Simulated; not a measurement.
## A low-energy model for Tl2TcCl6 (started from the K2PtCl6 type) (Fm-3m): bands, U and J

Aim: U, U′ and J for the Tc t2g shell of Tl2TcCl6 (started from the K2PtCl6 type) (Fm-3m).

Calculated with an electronic-structure code; non-magnetic PBE, then constrained RPA, plane waves, PAW.

The structure was built from a prototype and need not be the compound's stable phase.

**1. The starting structure**

Symmetry: Fm-3m, No. 225, cubic system. Conventional cell: a = 9.961 Å, b = 9.961 Å, c = 9.961 Å, α = 90.00°, β = 90.00°, γ = 90.00°. Tl has 12 Cl at 3.52 Å nearest. Tc has 6 Cl at 2.35 Å nearest. Nearest to Cl lie 1 Tc at 2.35 Å. Farther neighbours and most contacts between anions are not listed.

The structure was relaxed with PBE. The structure type comes from a generator and need not be one that this composition takes. The structure was generated from a model, not taken from a measurement. The runs that relaxed it are not among those shown. The program's search for lower electronic states was switched off, so nothing shows that the state found is the lowest. Spin-orbit coupling is left out unless a step names it. The default PAW set here is soft_2. Its files were made with PBE.

**2. PBE bands and orbital weights**

This step: DFT, PBE, plane waves, PAW.

The input, input.yaml:

```yaml
crystal:
  lattice:
    - [4.98051154, 0.0, 4.98051154]
    - [4.98051154, 4.98051154, 0.0]
    - [0.0, 4.98051154, 4.98051154]
  atoms:
    - { symbol: Tl, position: [0.25, 0.25, 0.25] }
    - { symbol: Tl, position: [0.75, 0.75, 0.75] }
    - { symbol: Tc, position: [0.0, 0.0, 0.0] }
    - { symbol: Cl, position: [0.23597995, 0.23597995, 0.76402005] }
    - { symbol: Cl, position: [0.76402005, 0.76402005, 0.23597995] }
    - { symbol: Cl, position: [0.23597995, 0.76402005, 0.23597995] }
    - { symbol: Cl, position: [0.76402005, 0.23597995, 0.76402005] }
    - { symbol: Cl, position: [0.76402005, 0.23597995, 0.23597995] }
    - { symbol: Cl, position: [0.23597995, 0.76402005, 0.76402005] }
kpoints:
  mp_grid: { grid: [4, 4, 4] }
  band_path:
    path:
      - [[0.0, 0.0, 0.0], [0.5, 0.0, 0.5], [0.625, 0.25, 0.625]]
      - [[0.375, 0.375, 0.75], [0.0, 0.0, 0.0], [0.5, 0.5, 0.5], [0.5, 0.25, 0.75], [0.5, 0.0, 0.5]]
    npoints: 10
hamiltonian:
  xc: pbe
scf:
  occupations: { method: gaussian, width: 0.08 }
  n_extra_bands: 19
  max_iter: 150
  lower_state_search: "off"
output:
  eigenvalues: true
  forces: true
  stress: true
  fatbands: true
  write_density: true
  write_potential: true
  elf: true
  volumetric_format: npy
```

The run is started by

```sh
$ dft run input.yaml --threads 4 --pin off --max-ram 14745MiB --backend cpu --events-out ev --progress --plain --runs-dir out
```

Numbers of over 12 decimals in the logs are rounded to 6 here.

What it wrote:

```text
scf.n_extra_bands = 19 over 42 filled bands (N_el = 83.0): the run solves 61 bands
Engine: dft, aarch64-unknown-linux-gnu
Pseudopotentials: kind: paw
Pseudopotential: Tl, paw, valence charge 13, recommended cutoff 420 eV (normal), Tl.paw
Pseudopotential: Tc, paw, valence charge 15, recommended cutoff 500 eV (normal), Tc.paw
Pseudopotential: Cl, paw, valence charge 7, recommended cutoff 420 eV (normal), Cl.paw
Functional definition: PBE
  parameter kappa = 0.804
  parameter beta = 0.066725
  exchange = pbe_x(kappa = kappa, mu = beta*pi^2/3)
  correlation = pbe_c(beta = beta)
Crystal: 9 atoms, lattice volume = 247.088 Å³
Basis set: ecut = 500 eV, 6231 PW (Γ), exchange–correlation on 108×108×108 points (8 copies of the dense FFT grid, shifted against one another)
Bands: 61, of which v1, the nominal top of the filled ones, is band 42 counted from 1 (41 counted from 0)
Symmetry: 48 space group operations
Space group: Fm-3m (ITA 225), of the structure as read, at distance tolerance 6.3e-5 Å
k-points: 8 of 64
Non-local potential: Tl, projectors of the file, l = 0: 2, l = 1: 2, l = 2: 2, l = 3: 1
Non-local potential: Tc, projectors of the file, l = 0: 3, l = 1: 3, l = 2: 2, l = 3: 2
Non-local potential: Cl, projectors of the file, l = 0: 2, l = 1: 2, l = 2: 2
PAW form: soft (Blöchl's): semilocal exchange-correlation on the pseudo side does not see the compensation charge
PAW one-centre angular grid: Tl, 590 points (default); XC on 64 Gauss nodes
PAW one-centre angular grid: Tc, 590 points (default); XC on 64 Gauss nodes
PAW one-centre angular grid: Cl, 110 points (default); XC on 64 Gauss nodes
Initial density: superposition of atomic densities (chi_scale 0.1, normalization cell, long waves kept (reshape's long-wave potential 0.06 eV rms))
Initial wavefunctions: pseudopotential atomic-orbital guess
Functional: x = pbe(κ = 0.804, μ = 0.219515), c = pbe(β = 0.066725)
SCF iter   1: F=—  HF=-34776.341119 eV  |F-HF|=—  |Δ(HF+E_count)|=         —  Δρ=7.56e-2  dr2=3.37e1  ethr=3.10e-3  ⟨swp⟩=5.2  Hψ=1843  notcnv=0  defer=68
preconditioner: auto → LDOS  [metal: Δε(μ)=0.044 eV  Ē_g=13.535 eV  σ=0.080 eV  W_gap=0.29  n_scr=58 (ndim 8)  ℏωp=20.5 eV  f_vac=0.013  D(μ)=14.69/eV (n_scr^D=168)  β→1.0]
SCF iter   2: F=—  HF=-34772.687790 eV  |F-HF|=—  |Δ(HF+E_count)|=    3.65e0  Δρ=5.95e-2  dr2=1.16e1  ethr=3.10e-3  ⟨swp⟩=3.0  Hψ=1005  notcnv=0  defer=79
SCF iter   3: F=—  HF=-34772.006357 eV  |F-HF|=—  |Δ(HF+E_count)|=   6.81e-1  Δρ=4.07e-2  dr2=9.24e0  ethr=3.10e-3  ⟨swp⟩=3.0  Hψ=944  notcnv=0  defer=80
SCF iter   4: F=—  HF=-34771.169768 eV  |F-HF|=—  |Δ(HF+E_count)|=   8.37e-1  Δρ=2.61e-2  dr2=3.09e0  ethr=3.10e-3  ⟨swp⟩=3.0  Hψ=782  notcnv=0  defer=80
SCF iter   5: F=—  HF=-34770.933720 eV  |F-HF|=—  |Δ(HF+E_count)|=   2.36e-1  Δρ=1.28e-2  dr2=9.67e-1  ethr=3.10e-3  ⟨swp⟩=2.0  Hψ=591  notcnv=0  defer=79
SCF iter   6: F=—  HF=-34770.814304 eV  |F-HF|=—  |Δ(HF+E_count)|=   1.19e-1  Δρ=4.89e-3  dr2=7.98e-2  ethr=1.16e-3  ⟨swp⟩=2.8  Hψ=671  notcnv=0  defer=79
SCF iter   7: F=—  HF=-34770.789353 eV  |F-HF|=—  |Δ(HF+E_count)|=   2.50e-2  Δρ=8.88e-4  dr2=3.98e-3  ethr=9.62e-5  ⟨swp⟩=2.4  Hψ=815  notcnv=0  defer=79
SCF iter   8: F=—  HF=-34770.788993 eV  |F-HF|=—  |Δ(HF+E_count)|=   3.60e-4  Δρ=1.75e-4  dr2=1.04e-4  ethr=4.79e-6  ⟨swp⟩=2.2  Hψ=634  notcnv=0  defer=79
SCF iter   9: F=—  HF=-34770.789029 eV  |F-HF|=—  |Δ(HF+E_count)|=   3.57e-5  Δρ=3.17e-5  dr2=3.45e-6  ethr=1.25e-7  ⟨swp⟩=2.2  Hψ=654  notcnv=0  defer=79
SCF iter  10: F=—  HF=-34770.788932 eV  |F-HF|=—  |Δ(HF+E_count)|=   9.75e-5  Δρ=6.97e-6  dr2=1.25e-7  ethr=4.16e-9  ⟨swp⟩=2.4  Hψ=665  notcnv=0  defer=79
SCF iter  11: F=-34770.788932 eV  HF=-34770.788932 eV  |F-HF|=3.10e-9  |Δ(HF+E_count)|=   4.65e-8  Δρ=1.65e-6  dr2=6.40e-9  ethr=1.20e-10  ⟨swp⟩=17.9  Hψ=4029  notcnv=0
SCF 1 converged in 11 iterations: F = -34770.788932 eV  dr2 = 6.40e-9
  greatest PAW one-centre occupation: 0.989 electrons in one spin orbital (limit 2), on the Tc atom at site 2 (counted from 0), in its partial waves of l = 0
NSCF: frozen V_eff on 62 k-points
SCF converged after 11 iterations
Free energy (F): -34770.788932 eV
Harris-Foulkes:  -34770.788932 eV  (|F-HF|=3.10e-9)
Internal energy: -34770.736093 eV  (E = F + TS)
E sigma→0 (E₀):  -34770.762512 eV
Entropy (-TS):   -0.052839 eV (-5.871 meV/atom)
Fermi energy:    4.762384 eV
--- Per-component energies (eV) ---
  E_band       = -500.298537
  E_kinetic    = 2245.715373
  E_local      = -6317.223469  (includes V_loc(G=0)·N_el)
  E_nonlocal   = 1093.721517
  E_hartree    = 2210.630332
  E_xc         = -1339.646386
  E_vxc        = -1304.824580  (∫ρ·V_xc dr)
  E_paw        = -27557.226846  (= ΣΔE_a)
  E_vpaw       = -638.952419  (= ΣTr[D̂ρ^β])
  E_aug_tail   = 0.000223  (compensation charges beyond the density's cutoff)
  E_ewald      = -5106.706836
  E_smearing   = -0.052839  (= −TS)
  E_closure    = 0.000000  (closes the sum)
  Σ components = -34770.788932   (vs F -34770.788932, Δ=0.00e0)
--- Forces (eV/Å), atoms counted from 1 ---
  atom   1  Tl     0.00000000    -0.00000000     0.00000000
  atom   2  Tl     0.00000000     0.00000000     0.00000000
  atom   3  Tc     0.00000000    -0.00000000     0.00000000
  atom   4  Cl     0.00556539     0.00000000     0.00000000
  atom   5  Cl    -0.00556539    -0.00000000     0.00000000
  atom   6  Cl    -0.00000000    -0.00000000     0.00556539
  atom   7  Cl     0.00000000    -0.00000000    -0.00556539
  atom   8  Cl    -0.00000000     0.00556539    -0.00000000
  atom   9  Cl     0.00000000    -0.00556539    -0.00000000
  max |Σ_I F_I| component: 6.07e-18 eV/Å
--- Stress (GPa, compression-positive) ---
        0.047566      -0.000000       0.000000
       -0.000000       0.047566      -0.000000
        0.000000      -0.000000       0.047566
  P = ⅓ Tr σ = 0.0476 GPa (0.476 kbar)
--- Band table (eV; the first three rows and the last of 8) ---
  k-point 0: bands = [... 38 lower, 3.1478, 3.1478, 4.3768, 4.3768, 4.3768, 7.6926, 7.6926, 9.7753, ... 15 higher]
  k-point 1: bands = [... 38 lower, 2.9831, 3.0440, 4.5405, 4.5405, 4.5907, 7.5489, 7.5489, 8.8391, ... 15 higher]
  k-point 2: bands = [... 38 lower, 2.8099, 2.8983, 4.6780, 4.6780, 4.8459, 7.4268, 7.4268, 8.0151, ... 15 higher]
  k-point 7: bands = [... 38 lower, 2.8725, 2.8725, 4.8649, 4.8649, 4.9529, 7.0425, 7.4956, 7.9837, ... 15 higher]
```

The job ended after 19 s (4 threads of Arm Neoverse V1, shared host; peak memory 1.1 GiB).

This step gave:

```yaml
pressure: 0.04757 GPa
```

The electronic bands at the labelled points (eV, zero at the Fermi level):

```
    point  band 38  band 39  band 40  band 41  band 42  band 43  band 44  band 45
        Γ    -1.61    -1.61    -1.61    -0.39    -0.39    -0.39     2.93     2.93
  halfway    -1.92    -1.92    -1.61    -0.24    -0.09    -0.09     2.50     2.93
        X    -2.10    -1.66    -1.61    -0.01     0.19     0.19     2.04     2.77
  halfway    -2.10    -1.70    -1.65     0.00     0.18     0.19     2.10     2.85
        U    -2.08    -1.83    -1.75     0.03     0.13     0.19     2.24     2.79
jump to K    -2.08    -1.83    -1.75     0.03     0.13     0.19     2.24     2.79
  halfway    -1.87    -1.84    -1.74    -0.16    -0.12    -0.11     2.69     2.75
        Γ    -1.61    -1.61    -1.61    -0.39    -0.39    -0.39     2.93     2.93
  halfway    -1.78    -1.78    -1.72    -0.22    -0.22    -0.17     2.79     2.79
        L    -2.02    -1.95    -1.86    -0.08    -0.08     0.08     2.66     2.66
  halfway    -1.95    -1.93    -1.89     0.00     0.02     0.14     2.46     2.70
        W    -1.94    -1.89    -1.89     0.10     0.10     0.19     2.28     2.73
  halfway    -2.08    -1.74    -1.68     0.02     0.17     0.19     2.14     2.84
        X    -2.10    -1.66    -1.61    -0.01     0.19     0.19     2.04     2.77
```

Of the projections kept (Tc 4d, Cl 3p), the largest for each band there; the rest of the weight can lie on other orbitals:

```csv
point,band 38,band 39,band 40,band 41,band 42,band 43,band 44,band 45
Γ,Cl 3p 1.00,Cl 3p 1.00,Cl 3p 1.00,Tc 4d 0.76,Tc 4d 0.76,Tc 4d 0.76,Tc 4d 0.53,Tc 4d 0.53
X,Cl 3p 0.99,Cl 3p 0.71,Cl 3p 1.00,Tc 4d 0.64,Tc 4d 0.68,Tc 4d 0.68,Tc 4d 0.53,Cl 3p 0.07
U,Cl 3p 0.99,Cl 3p 0.71,Cl 3p 0.99,Tc 4d 0.65,Tc 4d 0.68,Tc 4d 0.66,Tc 4d 0.54,Tc 4d 0.53
K,Cl 3p 0.99,Cl 3p 0.71,Cl 3p 0.99,Tc 4d 0.65,Tc 4d 0.68,Tc 4d 0.66,Tc 4d 0.54,Tc 4d 0.53
Γ,Cl 3p 1.00,Cl 3p 1.00,Cl 3p 1.00,Tc 4d 0.76,Tc 4d 0.76,Tc 4d 0.76,Tc 4d 0.53,Tc 4d 0.53
L,Cl 3p 0.96,Cl 3p 0.72,Cl 3p 1.00,Tc 4d 0.71,Tc 4d 0.71,Tc 4d 0.63,Tc 4d 0.54,Tc 4d 0.54
```

Valence density in the ac plane of the conventional cell at fractional y = 0.000, with atoms of Tc and Cl within 0.2 Å of it. It is the smooth field of the valence electrons, not physical close to the nuclei.

Values in e/Å³, 13 rows by 16 columns, each cell a mean:
```
4.6 1.0 0.7 1.3 1.3 0.4 0.0 0.0 0.0 0.0 0.2 1.1 1.3 1.0 0.6 3.7
0.7 0.3 0.1 0.3 0.2 0.1 0.0 0.1 0.1 0.1 0.1 0.2 0.3 0.2 0.2 0.6
1.3 0.7 0.1 0.0 0.0 0.0 0.3 1.1 1.2 0.5 0.1 0.0 0.0 0.1 0.5 1.4
1.3 0.7 0.1 0.0 0.0 0.1 0.5 1.4 1.1 0.9 0.1 0.0 0.0 0.1 0.4 1.3
0.3 0.1 0.0 0.1 0.1 0.1 0.2 0.8 0.9 0.3 0.1 0.1 0.1 0.0 0.1 0.2
0.0 0.0 0.2 0.9 1.2 0.7 0.4 2.3 2.9 0.7 0.5 1.1 1.1 0.3 0.0 0.0
0.0 0.0 0.3 1.4 0.9 1.3 0.9 5.6 6.5 1.6 1.0 1.2 1.3 0.5 0.0 0.0
0.0 0.0 0.1 0.6 0.9 0.5 0.3 1.4 1.7 0.4 0.4 0.9 0.8 0.2 0.0 0.0
0.5 0.2 0.0 0.1 0.1 0.1 0.3 1.0 1.2 0.4 0.1 0.1 0.1 0.0 0.1 0.4
1.2 0.8 0.1 0.0 0.0 0.1 0.5 1.4 1.1 0.9 0.1 0.0 0.0 0.1 0.5 1.4
1.3 0.6 0.1 0.0 0.0 0.0 0.2 0.8 0.9 0.3 0.1 0.0 0.0 0.1 0.4 1.3
0.9 0.3 0.2 0.5 0.4 0.1 0.0 0.1 0.1 0.0 0.1 0.3 0.5 0.3 0.2 0.7
5.6 1.3 0.9 1.3 1.3 0.5 0.0 0.0 0.0 0.0 0.3 1.3 1.1 1.2 0.8 4.7
```
Columns run along a (10.0 Å), rows up along c (10.0 Å), edges of the conventional cell, whose origin can differ from the input's. Atoms in or near the plane, at fractional coordinates: Tc at (0.00, 0.00), Tc at (0.50, 0.50), Cl at (0.24, 0.00), Cl at (0.74, 0.50), Cl at (0.26, 0.50), Cl at (0.76, 0.00), Cl at (0.00, 0.24), Cl at (0.50, 0.74), Cl at (0.00, 0.76), Cl at (0.50, 0.26).

Electrostatic potential energy in the ac plane of the conventional cell at fractional y = 0.000, with atoms of Tc and Cl within 0.2 Å of it. With pseudopotentials it is smooth inside the atoms' cores, unlike the true potential.

Values in eV, 13 rows by 16 columns, each cell a mean:
```
-45 -12  -3 -31 -26   3  10  10  10  10   7 -18 -35 -10  -4 -40
 -4   5   8   7   7  10  10   9   9  10  10   8   6   8   6  -2
-38  -4   9  10  10  10   6 -16 -22   2  10  10  10  10   3 -32
-35  -2   9  10  10  10   1 -38 -45  -7   9  10  10  10   4 -28
  5   9  10   9   9   9   7  -5  -9   5   9   9   9  10  10   6
 10  10   8  -8 -21  -2   0 -27 -33  -5   2 -18 -14   6  10  10
 10  10   5 -30 -48 -19 -10 -51 -53 -22  -9 -45 -40   0  10  10
 10  10   9  -1 -10   2   3 -16 -21  -1   5  -8  -5   8  10  10
  0   8  10  10   9   9   6 -12 -17   3   9   9  10  10   9   2
-42  -6   9  10  10  10   1 -39 -46  -8   9  10  10  10   2 -35
-30  -1   9  10  10  10   8  -7 -11   5  10  10  10  10   4 -23
 -8   3   7   2   4   9  10  10  10  10  10   6   1   6   5  -5
-51 -18  -6 -39 -35   1  10  10  10  10   6 -25 -43 -15  -7 -47
```
Columns run along a (10.0 Å; values clipped at the 3rd and 97th percentile), rows up along c (10.0 Å), edges of the conventional cell, whose origin can differ from the input's. Atoms in or near the plane, at fractional coordinates: Tc at (0.00, 0.00), Tc at (0.50, 0.50), Cl at (0.24, 0.00), Cl at (0.74, 0.50), Cl at (0.26, 0.50), Cl at (0.76, 0.00), Cl at (0.00, 0.24), Cl at (0.50, 0.74), Cl at (0.00, 0.76), Cl at (0.50, 0.26).

[end of part 1 of 2]

[Paths, hosts, dates, memory and timing lines, banners, echoed tables and standing remarks are left out of the program output.]

[Logs are printed without paths, hosts, clocks, repeated set-up lines and the standing remarks that a program may print on its own settings, such as how far it seeks lower states.]

[Runs of the session that timed out or met a known fault of the program may be left out.]

[Hosts, paths, dates, database ids (printed as entryN), source tags and the programs' standing remarks are cut or masked in the printed files.]
